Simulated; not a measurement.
# How fast states decay through AlAgSnSe2S2

Wanted: the relaxed cell of AlAgSnSe2S2, its band edges and its decay constants. It is built by putting S for part of the Se in the AlAgSnSe4 structure of space group I-4, with the volume rescaled by atomic radii. The parent structure comes from the Materials Project.

Main program and level: unnamed code; LDA DFT, plane waves, PAW files, in the first sound run; inputs show where later runs differ.

The structure was built from a prototype and need not be the compound's stable phase.

### 1. The starting structure

The structure is triclinic, space group P1 (No. 1). Conventional cell: a = 5.939 Å, b = 5.939 Å, c = 6.763 Å, α = 116.04°, β = 116.04°, γ = 90.00°. Nearest to Al lie 2 Se at 2.37 Å and 2 S at 2.37 Å. Nearest to Ag lie 2 S at 2.63 Å and 2 Se at 2.63 Å. Nearest to Sn lie 2 S at 2.54 Å and 2 Se at 2.54 Å. Nearest to Se lie 1 Al at 2.37 Å and 1 Sn at 2.54 Å and 1 Ag at 2.63 Å. Nearest to S lie 1 Al at 2.37 Å and 1 Sn at 2.54 Å and 1 Ag at 2.63 Å. Nearest to S lie 1 Al at 2.37 Å and 1 Sn at 2.54 Å and 1 Ag at 2.63 Å. It derives from AlAgSnSe4. S for part of the Se in the AlAgSnSe4 structure of space group I-4. Farther neighbours and most contacts between anions are not listed.

### 2. Cell and atoms at rest

The substituted atoms don't fit the parent's cell, so cell and atoms relax together. A small smearing keeps the run stable in case the gap closes on the way.

Contents of input.yaml:

```yaml
crystal:
  lattice:
    - [-2.9692997846, 2.9692997846, 5.3012177514]
    - [2.9692997846, -2.9692997846, 5.3012177514]
    - [2.9692997846, 2.9692997846, -5.3012177514]
  atoms:
    - { symbol: Al, position: [0.5, 0.5, 0.0] }
    - { symbol: Ag, position: [0.75, 0.25, 0.5] }
    - { symbol: Sn, position: [0.25, 0.75, 0.5] }
    - { symbol: Se, position: [0.862673, 0.367191, 0.014159] }
    - { symbol: S, position: [0.353032, 0.848514, 0.985841] }
    - { symbol: S, position: [0.632809, 0.646968, 0.495482] }
    - { symbol: Se, position: [0.151486, 0.137327, 0.504518] }
kpoints:
  mp_grid: { grid: [4, 4, 6] }
scf:
  occupations: { method: gaussian, width: 0.03 }
hamiltonian:
  xc: lda
output:
  forces: true
  stress: true
relax:
  f_tol: 0.02
  max_steps: 60
  cell: {}
```

Launch:

```bash
$ dft run input.yaml --threads 2 --pin off --max-ram 4096MiB --backend cpu --events-out ev --progress --plain --runs-dir out
```

Numbers of over 12 decimals in the logs are rounded to 6 here.

The log of the run:

```text
Engine: dft, aarch64-unknown-linux-gnu
Pseudopotentials: kind: paw
Pseudopotential: Al, paw, valence charge 3, recommended cutoff 420 eV (normal), Al.paw
Pseudopotential: Ag, paw, valence charge 19, recommended cutoff 420 eV (normal), Ag.paw
Pseudopotential: Sn, paw, valence charge 14, recommended cutoff 420 eV (normal), Sn.paw
Pseudopotential: Se, paw, valence charge 16, recommended cutoff 420 eV (normal), Se.paw
Pseudopotential: S, paw, valence charge 6, recommended cutoff 420 eV (normal), S.paw
Functional definition: SPW92
  exchange = slater_x
  correlation = pw_c
Crystal: 7 atoms, lattice volume = 186.958 Å³
Basis set: ecut = 420 eV, 3637 PW (Γ)
Bands: 48, of which v1, the nominal top of the filled ones, is band 40 counted from 1 (39 counted from 0)
Symmetry: 1 space group operations
Space group: P1 (ITA 1), of the structure as read, at distance tolerance 5.7e-5 Å
k-points: 52 of 96 (time reversal used)
Non-local potential: Al, projectors of the file, l = 0: 2, l = 1: 2, l = 2: 1
Non-local potential: Ag, projectors of the file, l = 0: 3, l = 1: 2, l = 2: 2, l = 3: 1
Non-local potential: Sn, projectors of the file, l = 0: 2, l = 1: 2, l = 2: 2, l = 3: 2
Non-local potential: Se, projectors of the file, l = 0: 2, l = 1: 2, l = 2: 3, l = 3: 1
Non-local potential: S, projectors of the file, l = 0: 2, l = 1: 2, l = 2: 2
PAW form: soft (Blöchl's): semilocal exchange-correlation on the pseudo side does not see the compensation charge
PAW frozen core: Al, regenerated for the run's functional, and the local potential with it (the file was generated under x = pbe(κ = 0.804, μ = 0.219515), c = pbe(β = 0.066725))
PAW frozen core: Ag, regenerated for the run's functional, and the local potential with it (the file was generated under x = pbe(κ = 0.804, μ = 0.219515), c = pbe(β = 0.066725))
PAW frozen core: Sn, regenerated for the run's functional, and the local potential with it (the file was generated under x = pbe(κ = 0.804, μ = 0.219515), c = pbe(β = 0.066725))
PAW frozen core: Se, regenerated for the run's functional, and the local potential with it (the file was generated under x = pbe(κ = 0.804, μ = 0.219515), c = pbe(β = 0.066725))
PAW frozen core: S, regenerated for the run's functional, and the local potential with it (the file was generated under x = pbe(κ = 0.804, μ = 0.219515), c = pbe(β = 0.066725))
PAW one-centre angular grid: Al, 110 points (default); XC on 64 Gauss nodes
PAW one-centre angular grid: Ag, 590 points (default); XC on 64 Gauss nodes
PAW one-centre angular grid: Sn, 590 points (default); XC on 64 Gauss nodes
PAW one-centre angular grid: Se, 590 points (default); XC on 64 Gauss nodes
PAW one-centre angular grid: S, 110 points (default); XC on 64 Gauss nodes
Initial density: superposition of atomic densities (neutral atoms: chi_scale 0, normalization atom), corrected by the library's trained network
Initial wavefunctions: pseudopotential atomic-orbital guess
Functional: x = slater, c = lda
SCF iter   1: F=—  HF=-26359.234452 eV  |F-HF|=—  |Δ(HF+E_count)|=         —  Δρ=6.72e-3  dr2=8.34e-2  ethr=1.77e-3  ⟨swp⟩=6.5  Hψ=9848  notcnv=0  defer=15
preconditioner: auto → Resta (q_TF=auto, 2.368 Å⁻¹)  ε∞=5.2  [insulator: Δε(μ)=1.006 eV  Ē_g=8.572 eV  σ=0.030 eV  W_gap=1.00  n_scr=34 (ndim 8)  ℏωp=17.6 eV  f_vac=0.075  D(μ)=0.00/eV (n_scr^D=0)  ε∞_Penn≈5.2]
SCF iter   2: F=—  HF=-26359.215440 eV  |F-HF|=—  |Δ(HF+E_count)|=   1.90e-2  Δρ=2.81e-3  dr2=1.03e-2  ethr=1.04e-4  ⟨swp⟩=2.3  Hψ=3942  notcnv=0  defer=139
SCF iter   3: F=—  HF=-26359.212976 eV  |F-HF|=—  |Δ(HF+E_count)|=   2.46e-3  Δρ=1.16e-3  dr2=2.04e-3  ethr=1.29e-5  ⟨swp⟩=2.2  Hψ=4395  notcnv=0  defer=139
SCF iter   4: F=—  HF=-26359.212546 eV  |F-HF|=—  |Δ(HF+E_count)|=   4.30e-4  Δρ=2.69e-4  dr2=1.84e-4  ethr=2.55e-6  ⟨swp⟩=2.0  Hψ=2925  notcnv=0  defer=139
SCF iter   5: F=—  HF=-26359.212544 eV  |F-HF|=—  |Δ(HF+E_count)|=   1.12e-6  Δρ=8.16e-5  dr2=1.68e-5  ethr=2.30e-7  ⟨swp⟩=2.1  Hψ=3198  notcnv=0  defer=139
SCF iter   6: F=—  HF=-26359.212619 eV  |F-HF|=—  |Δ(HF+E_count)|=   7.45e-5  Δρ=2.24e-5  dr2=1.29e-6  ethr=2.10e-8  ⟨swp⟩=2.0  Hψ=3266  notcnv=0  defer=139
SCF iter   7: F=—  HF=-26359.212619 eV  |F-HF|=—  |Δ(HF+E_count)|=   1.25e-7  Δρ=7.84e-6  dr2=1.49e-7  ethr=1.62e-9  ⟨swp⟩=2.0  Hψ=4175  notcnv=0  defer=139
SCF iter   8: F=-26359.212619 eV  HF=-26359.212619 eV  |F-HF|=1.30e-8  |Δ(HF+E_count)|=   3.63e-8  Δρ=2.22e-6  dr2=1.34e-8  ethr=1.25e-10  ⟨swp⟩=4.5  Hψ=8211  notcnv=0
SCF 1 converged in 8 iterations: F = -26359.212619 eV  dr2 = 1.34e-8
  greatest PAW one-centre occupation: 1.002 electrons in one spin orbital (limit 2), on the Ag atom at site 1 (counted from 0), in its partial waves of l = 0
relax step   1: F+E_penalty+E_count = -26359.21261906 eV  Δ(F+E_penalty+E_count) = +0.000e0 eV  max|allowed force component| = 1.252e0 eV/Å  Δτ_max = 0.0000 Å  P = -4.788 GPa  Ω = 186.958 Å³  (8 SCF iters, dr2 threshold 1.00e-7 eV, accepted)
Crystal: 7 atoms, lattice volume = 164.750 Å³
Basis set: ecut = 420 eV, 3229 PW (Γ)
Initial density: handed on by an earlier stage of this run
Initial wavefunctions: those handed on with the density
iter 1 solved again at ethr=1.63e-4 eV; its pass at ethr=3.10e-3 eV (dr2=1.31e-1 eV) is discarded
SCF iter   1: F=—  HF=-26359.694405 eV  |F-HF|=—  |Δ(HF+E_count)|=         —  Δρ=8.93e-3  dr2=1.32e-1  ethr=1.63e-4  ⟨swp⟩=2.6  Hψ=11883  notcnv=0
preconditioner: auto → Resta (q_TF=auto, 2.419 Å⁻¹)  ε∞=5.2  [insulator: Δε(μ)=1.285 eV  Ē_g=9.124 eV  σ=0.030 eV  W_gap=1.00  n_scr=34 (ndim 8)  ℏωp=18.7 eV  f_vac=0.016  D(μ)=0.00/eV (n_scr^D=0)  ε∞_Penn≈5.2]
SCF iter   2: F=—  HF=-26359.656894 eV  |F-HF|=—  |Δ(HF+E_count)|=   3.75e-2  Δρ=4.24e-3  dr2=2.87e-2  ethr=1.63e-4  ⟨swp⟩=3.1  Hψ=3859  notcnv=0
SCF iter   3: F=—  HF=-26359.648174 eV  |F-HF|=—  |Δ(HF+E_count)|=   8.72e-3  Δρ=1.30e-3  dr2=2.88e-3  ethr=3.59e-5  ⟨swp⟩=2.2  Hψ=3827  notcnv=0
SCF iter   4: F=—  HF=-26359.647714 eV  |F-HF|=—  |Δ(HF+E_count)|=   4.60e-4  Δρ=4.76e-4  dr2=5.36e-4  ethr=3.60e-6  ⟨swp⟩=2.0  Hψ=4566  notcnv=0
SCF iter   5: F=—  HF=-26359.647703 eV  |F-HF|=—  |Δ(HF+E_count)|=   1.04e-5  Δρ=1.24e-4  dr2=3.46e-5  ethr=6.70e-7  ⟨swp⟩=2.0  Hψ=3218  notcnv=0
SCF iter   6: F=—  HF=-26359.647706 eV  |F-HF|=—  |Δ(HF+E_count)|=   2.80e-6  Δρ=3.96e-5  dr2=3.40e-6  ethr=4.33e-8  ⟨swp⟩=2.9  Hψ=4524  notcnv=0
SCF iter   7: F=-26359.647706 eV  HF=-26359.647707 eV  |F-HF|=7.13e-7  |Δ(HF+E_count)|=   5.01e-7  Δρ=1.47e-5  dr2=4.82e-7  ethr=8.75e-10  ⟨swp⟩=5.0  Hψ=9555  notcnv=0
SCF 2 converged in 7 iterations: F = -26359.647706 eV  dr2 = 4.82e-7
relax step   2: F+E_penalty+E_count = -26359.64770592 eV  Δ(F+E_penalty+E_count) = -4.351e-1 eV  max|allowed force component| = 5.065e-1 eV/Å  Δτ_max = 0.1340 Å  P = +0.648 GPa  Ω = 164.750 Å³  energy of the carried Pulay correction = +3.910e-3 eV  (7 SCF iters, dr2 threshold 7.00e-7 eV, accepted)
Crystal: 7 atoms, lattice volume = 166.259 Å³
Basis set: ecut = 420 eV, 3255 PW (Γ)
iter 1 solved again at ethr=1.09e-5 eV; its pass at ethr=3.10e-3 eV (dr2=8.69e-3 eV) is discarded
SCF iter   1: F=—  HF=-26359.687420 eV  |F-HF|=—  |Δ(HF+E_count)|=         —  Δρ=2.06e-3  dr2=8.85e-3  ethr=1.09e-5  ⟨swp⟩=2.9  Hψ=11912  notcnv=0
preconditioner: auto → Resta (q_TF=auto, 2.415 Å⁻¹)  ε∞=5.2  [insulator: Δε(μ)=1.227 eV  Ē_g=9.075 eV  σ=0.030 eV  W_gap=1.00  n_scr=34 (ndim 8)  ℏωp=18.7 eV  f_vac=0.029  D(μ)=0.00/eV (n_scr^D=0)  ε∞_Penn≈5.2]
SCF iter   2: F=—  HF=-26359.684992 eV  |F-HF|=—  |Δ(HF+E_count)|=   2.43e-3  Δρ=9.43e-4  dr2=1.71e-3  ethr=1.09e-5  ⟨swp⟩=2.1  Hψ=3355  notcnv=0
SCF iter   3: F=—  HF=-26359.684465 eV  |F-HF|=—  |Δ(HF+E_count)|=   5.27e-4  Δρ=1.98e-4  dr2=7.14e-5  ethr=2.14e-6  ⟨swp⟩=2.0  Hψ=3393  notcnv=0
SCF iter   4: F=—  HF=-26359.684515 eV  |F-HF|=—  |Δ(HF+E_count)|=   5.04e-5  Δρ=8.59e-5  dr2=1.38e-5  ethr=8.92e-8  ⟨swp⟩=2.0  Hψ=4515  notcnv=0
SCF iter   5: F=—  HF=-26359.684511 eV  |F-HF|=—  |Δ(HF+E_count)|=   3.95e-6  Δρ=2.64e-5  dr2=1.44e-6  ethr=1.72e-8  ⟨swp⟩=2.0  Hψ=4524  notcnv=0
SCF iter   6: F=-26359.684511 eV  HF=-26359.684511 eV  |F-HF|=2.87e-8  |Δ(HF+E_count)|=   1.06e-7  Δρ=9.30e-6  dr2=2.04e-7  ethr=8.75e-10  ⟨swp⟩=4.5  Hψ=8778  notcnv=0
SCF 3 converged in 6 iterations: F = -26359.684511 eV  dr2 = 2.04e-7
relax step   3: F+E_penalty+E_count = -26359.68451086 eV  Δ(F+E_penalty+E_count) = -3.680e-2 eV  max|allowed force component| = 1.788e-1 eV/Å  Δτ_max = 0.0365 Å  P = -0.101 GPa  Ω = 166.259 Å³  energy of the carried Pulay correction = +3.629e-3 eV  (6 SCF iters, dr2 threshold 7.00e-7 eV, accepted)
[...]
relax step   4: F+E_penalty+E_count = -26359.68874401 eV  Δ(F+E_penalty+E_count) = -4.233e-3 eV  max|allowed force component| = 1.861e-2 eV/Å  Δτ_max = 0.0142 Å  P = +0.040 GPa  Ω = 166.185 Å³  energy of the carried Pulay correction = +3.642e-3 eV  (5 SCF iters, dr2 threshold 7.00e-7 eV, accepted)
[...]
relax step   5: F+E_penalty+E_count = -26359.68957370 eV  Δ(F+E_penalty+E_count) = -8.297e-4 eV  max|allowed force component| = 1.855e-2 eV/Å  Δτ_max = 0.0131 Å  P = +0.019 GPa  Ω = 166.166 Å³  energy of the carried Pulay correction = +3.646e-3 eV  (6 SCF iters, dr2 threshold 5.25e-8 eV, accepted)
[...]
relax step   6: F+E_penalty+E_count = -26359.68949148 eV  Δ(F+E_penalty+E_count) = +8.222e-5 eV  max|allowed force component| = 2.049e-2 eV/Å  Δτ_max = 0.0112 Å  P = -0.027 GPa  Ω = 166.187 Å³  energy of the carried Pulay correction = +3.642e-3 eV  (7 SCF iters, dr2 threshold 1.03e-8 eV, rejected (line search))
[...]
relax step   7: F+E_penalty+E_count = -26359.68970788 eV  Δ(F+E_penalty+E_count) = -1.342e-4 eV  max|allowed force component| = 2.165e-3 eV/Å  Δτ_max = 0.0053 Å  P = +0.003 GPa  Ω = 166.130 Å³  energy of the carried Pulay correction = +3.652e-3 eV  (8 SCF iters, accepted)
Initial wavefunctions: pseudopotential atomic-orbital guess (no wavefunctions were taken with the density)
iter 1 solved again at ethr=2.51e-7 eV; its pass at ethr=3.10e-3 eV (dr2=2.01e-4 eV) is discarded
SCF iter   1: F=—  HF=-26359.686537 eV  |F-HF|=—  |Δ(HF+E_count)|=         —  Δρ=1.10e-4  dr2=2.67e-6  ethr=2.51e-7  ⟨swp⟩=3.3  Hψ=16528  notcnv=0
preconditioner: auto → Resta (q_TF=auto, 2.415 Å⁻¹)  ε∞=5.2  [insulator: Δε(μ)=1.212 eV  Ē_g=9.090 eV  σ=0.030 eV  W_gap=1.00  n_scr=36 (ndim 8)  ℏωp=18.7 eV  f_vac=0.027  D(μ)=0.00/eV (n_scr^D=0)  ε∞_Penn≈5.2]
SCF iter   2: F=—  HF=-26359.686564 eV  |F-HF|=—  |Δ(HF+E_count)|=   2.73e-5  Δρ=5.69e-5  dr2=1.06e-6  ethr=3.34e-9  ⟨swp⟩=2.0  Hψ=4576  notcnv=0
SCF iter   3: F=—  HF=-26359.686564 eV  |F-HF|=—  |Δ(HF+E_count)|=   5.20e-7  Δρ=1.87e-5  dr2=1.08e-7  ethr=1.32e-9  ⟨swp⟩=2.0  Hψ=3108  notcnv=0
SCF iter   4: F=—  HF=-26359.686564 eV  |F-HF|=—  |Δ(HF+E_count)|=   3.32e-8  Δρ=2.77e-6  dr2=5.31e-9  ethr=1.35e-10  ⟨swp⟩=2.1  Hψ=4575  notcnv=0
SCF iter   5: F=—  HF=-26359.686564 eV  |F-HF|=—  |Δ(HF+E_count)|=   1.59e-9  Δρ=7.50e-7  dr2=8.20e-10  ethr=6.63e-12  ⟨swp⟩=2.0  Hψ=4368  notcnv=0
SCF iter   6: F=-26359.686564 eV  HF=-26359.686564 eV  |F-HF|=2.18e-11  |Δ(HF+E_count)|=  2.18e-10  Δρ=1.80e-7  dr2=4.42e-11  ethr=1.00e-12  ⟨swp⟩=3.0  Hψ=11388  notcnv=0
SCF 8 converged in 6 iterations: F = -26359.686564 eV  dr2 = 4.42e-11
relax step   8: F+E_penalty+E_count = -26359.68656449 eV  Δ(F+E_penalty+E_count) = +3.143e-3 eV  max|allowed force component| = 2.631e-3 eV/Å  Δτ_max = 0.0000 Å  P = -0.003 GPa  Ω = 166.130 Å³  stress off target by 1.00e-2 GPa  SCF on the basis re-selected at this cell (its energy is not comparable with the rows above)  (6 SCF iters)
basis re-selected at this cell: Δ(F+E_penalty+E_count) = +3.143e-3 eV, ΔP = -0.006 GPa vs the last step (what re-selecting the basis moved, of the pressure what is left beyond the Pulay correction that the steps carried, after the strain that the cell walked since its last selection, with what the two solves' SCF thresholds leave and, on support functions, any second-order correction that the steps lacked; it is no measure of the basis error at this ecutwfc). The dense FFT grid was sized anew with the basis: this SCF ran on 45×45×45 points, the steps before it on 48×48×48, so part of this shift can come from that change (see relax.cell in the input reference). [rest of the remark cut]
SCF converged after 6 iterations
Free energy (F): -26359.686564 eV
Harris-Foulkes:  -26359.686564 eV  (|F-HF|=2.18e-11)
Internal energy: -26359.686564 eV  (E = F + TS)
E sigma→0 (E₀):  -26359.686564 eV
Fermi energy:    7.330894 eV
--- Per-component energies (eV) ---
  E_band       = -1323.490320
  E_kinetic    = 1193.739626
  E_local      = -10581.965573  (includes V_loc(G=0)·N_el)
  E_nonlocal   = -1047.401392
  E_hartree    = 5104.818611
  E_xc         = -1000.747229
  E_vxc        = -734.022887  (∫ρ·V_xc dr)
  E_paw        = -13004.728317  (= ΣΔE_a)
  E_vpaw       = -363.476863  (= ΣTr[D̂ρ^β])
  E_aug_tail   = -0.000918  (compensation charges beyond the density's cutoff)
  E_ewald      = -7029.347914
  E_core_change = 5.946542  (= ΣΔE_core)
  E_smearing   = -0.000000  (= −TS)
  E_closure    = -0.000000  (closes the sum)
  Σ components = -26359.686564   (vs F -26359.686564, Δ=0.00e0)
--- Forces (eV/Å), atoms counted from 1 ---
  atom   1  Al     0.00189086    -0.00037173    -0.00066455
  atom   2  Ag     0.00023715     0.00041573    -0.00055267
  atom   3  Sn     0.00025979     0.00177371    -0.00160392
  atom   4  Se    -0.00263149     0.00005258    -0.00022883
  atom   5  S     -0.00042679     0.00160461    -0.00141309
  atom   6  S     -0.00064218    -0.00108798     0.00258512
  atom   7  Se     0.00131184    -0.00238578     0.00187864
  max |Σ_I F_I| component: 1.14e-6 eV/Å
--- Stress (GPa, compression-positive) ---
       -0.004434      -0.003165       0.000303
       -0.003165      -0.008207       0.000078
        0.000303       0.000078       0.003688
  P = ⅓ Tr σ = -0.0030 GPa (-0.030 kbar)
--- Relaxed structure (7 steps of the walk, 6 accepted, 1 SCFs on fresh bases) ---
  F+E_penalty+E_count = -26359.68656449 eV   max|allowed force component| = 2.631e-3 eV/Å   (the final SCF, on the basis selected at the relaxed cell)
  cell:  # Å, volume = 166.1300 Å³
    - [-2.795340, 2.875022, 5.22112732471]
    - [2.844626, -2.792390, 5.202450]
    - [2.787789, 2.784839, -5.174844]
  atoms:
    - { symbol: Al, position: [0.500477, 0.510086, 0.010772] }
    - { symbol: Ag, position: [0.739356, 0.255082, 0.492543] }
    - { symbol: Sn, position: [0.254946, 0.750881, 0.506933] }
    - { symbol: Se, position: [0.869980, 0.343126, 0.010725] }
    - { symbol: S, position: [0.363229, 0.857916, 0.999414] }
    - { symbol: S, position: [0.633820, 0.647779, 0.502372] }
    - { symbol: Se, position: [0.138192, 0.135130, 0.477240] }
```

Run time: 2.1 min. Hardware: 2 threads of Arm Neoverse V2, shared host; peak memory 0.67 GiB.

Step by step:

```csv
step,energy less that of the first step (eV),largest force component (eV/Å),pressure (GPa),volume (Å³)
1,0.0000,1.2519,-4.79,186.96
2,-0.4351,0.5065,0.65,164.75
3,-0.4719,0.1788,-0.10,166.26
4,-0.4761,0.0186,0.04,166.19
5,-0.4770,0.0186,0.02,166.17
6,-0.4769,0.0205,-0.03,166.19
7,-0.4771,0.0022,0.00,166.13
8*,-0.4739,0.0026,0.00,166.13
```

Relaxation steps marked * repeat the geometry before them on a plane-wave basis chosen anew for their cell, so energy and pressure can jump there. Relaxation step 6 was tried and not accepted.

| cell as run | before | after | change |
| --- | --- | --- | --- |
| a (Å) | 6.763 | 6.583 | -2.7 % |
| b (Å) | 6.763 | 6.554 | -3.1 % |
| c (Å) | 6.763 | 6.504 | -3.8 % |
| α (°) | 127.91 | 128.90 | +0.8 % |
| β (°) | 127.91 | 128.75 | +0.7 % |
| γ (°) | 76.77 | 74.98 | -2.3 % |
| volume (Å³/atom) | 26.71 | 23.73 | -11.1 % |

The atoms that moved most (Å, as changes of fractional coordinates times the final cell):

```
atom      dx      dy      dz  length
 Se4  -0.098   0.079  -0.069   0.144
 Se7  -0.045  -0.108   0.060   0.132
 Ag2   0.023  -0.066   0.009   0.070
  S5   0.036   0.041   0.032   0.063
 Al1   0.057   0.003  -0.001   0.057
  S6   0.019   0.020  -0.026   0.038
 Sn3   0.008   0.031  -0.005   0.033
```

This step gave:

| Item | Value |
| --- | --- |
| free energy | -26359.6866 eV |
| Fermi energy | 7.331 eV |
| pressure | -0.002984 GPa |

The largest force component on a free atom ends at 0.0026 eV/Å.

### 3. The bulk crystal and its band edges

The energy window and the wavevectors of the next steps follow from the band edges, so these are searched first, off the mesh as well.

Contents of input.yaml:

```yaml
crystal:
  lattice:
    - [-2.7953400325, 2.8750221201, 5.2211273247]
    - [2.8446259771, -2.7923902497, 5.2024497198]
    - [2.7877889108, 2.7848391279, -5.1748438468]
  atoms:
    - { symbol: Al, position: [0.5004773573, 0.5100856459, 0.0107721426] }
    - { symbol: Ag, position: [0.7393562133, 0.2550820735, 0.492543041] }
    - { symbol: Sn, position: [0.254945673, 0.7508813617, 0.5069326559] }
    - { symbol: Se, position: [0.8699804818, 0.343126041, 0.010725299] }
    - { symbol: S, position: [0.3632285238, 0.8579162191, 0.9994144753] }
    - { symbol: S, position: [0.6338199331, 0.6477785928, 0.5023723289] }
    - { symbol: Se, position: [0.1381918176, 0.135130066, 0.4772400574] }
kpoints:
  mp_grid: { grid: [6, 6, 6] }
  band_path: { path: [VBM, CBM], npoints: 30 }
scf:
  occupations: { method: fixed }
hamiltonian:
  xc: lda
output:
  eigenvalues: true
  write_potential: true
  write_density: true
  volumetric_format: npy
```

The log of the run:

```text
[...]
Crystal: 7 atoms, lattice volume = 166.130 Å³
Basis set: ecut = 420 eV, 3233 PW (Γ)
Bands: 48, of which v1, the nominal top of the filled ones, is band 40 counted from 1 (39 counted from 0)
Symmetry: 1 space group operations
[...]
k-points: 112 of 216 (time reversal used)
[...]
SCF iter   1: F=—  HF=-26359.706991 eV  |F-HF|=—  |Δ(HF+E_count)|=         —  Δρ=6.86e-3  dr2=6.97e-2  ethr=1.77e-3  ⟨swp⟩=5.0  Hψ=18147  notcnv=0  defer=633
[...]
SCF iter   8: F=-26359.687856 eV  HF=-26359.687856 eV  |F-HF|=2.47e-9  |Δ(HF+E_count)|=   2.08e-9  Δρ=2.54e-6  dr2=1.32e-8  ethr=1.25e-10  ⟨swp⟩=3.0  Hψ=10997  notcnv=0
SCF 1 converged in 8 iterations: F = -26359.687856 eV  dr2 = 1.32e-8
[...]
NSCF: frozen V_eff on 112 k-points
[...]
SCF converged after 8 iterations
Free energy (F): -26359.687856 eV
[...]
Internal energy: -26359.687856 eV  (E = F + TS)
E sigma→0 (E₀):  -26359.687856 eV
Fermi energy:    6.724700 eV
[...]
--- Band table (eV; the first three rows and the last of 112) ---
  k-point 0: bands = [... 36 lower, 5.0240, 6.2178, 6.6938, 6.7247, 7.9369, 9.6869, 10.2013, 11.3136, ... 4 higher]
  k-point 1: bands = [... 36 lower, 5.3352, 5.7868, 6.1754, 6.6533, 8.7151, 9.8149, 10.5859, 11.1468, ... 4 higher]
  k-point 2: bands = [... 36 lower, 5.5279, 5.6611, 6.2453, 6.5480, 8.8879, 10.0428, 10.5036, 11.1033, ... 4 higher]
  k-point 111: bands = [... 36 lower, 5.2183, 5.8579, 6.2259, 6.3011, 8.3677, 9.1982, 9.2370, 10.1370, ... 4 higher]
```

Elapsed: 1.7 min, on 2 threads; peak memory 0.83 GiB.

Numbers from this step:

- free energy: -26359.6879 eV
- Fermi energy: 6.725 eV
- gap on the k-mesh: 1.212 eV
- gap on path: 1.212 eV, by band count; negative where bands overlap
- direct gap on path: 1.212 eV
- edge places on path: 0, 0 1/A along the path

Levels at VBM (eV): -7.32, -4.81, -4.51, -4.01, -3.94, -3.83, -3.62, -3.53, -3.41, -3.07, -2.76, -2.02, -1.98, -1.70, -0.51, -0.03, 0.00, 1.21, 2.96, 3.48, 4.59, 4.61, 5.32, 5.54, 5.85.

The searched edges give 1.21 eV, as on the mesh.

(Part 1 of 3 ends here.)

[Logs are printed without paths, hosts, clocks, repeated set-up lines and the standing remarks that a program may print on its own settings, such as how far it seeks lower states.]

[Hosts, paths, dates, database ids (printed as entryN), source tags and the programs' standing remarks are cut or masked in the printed files.]
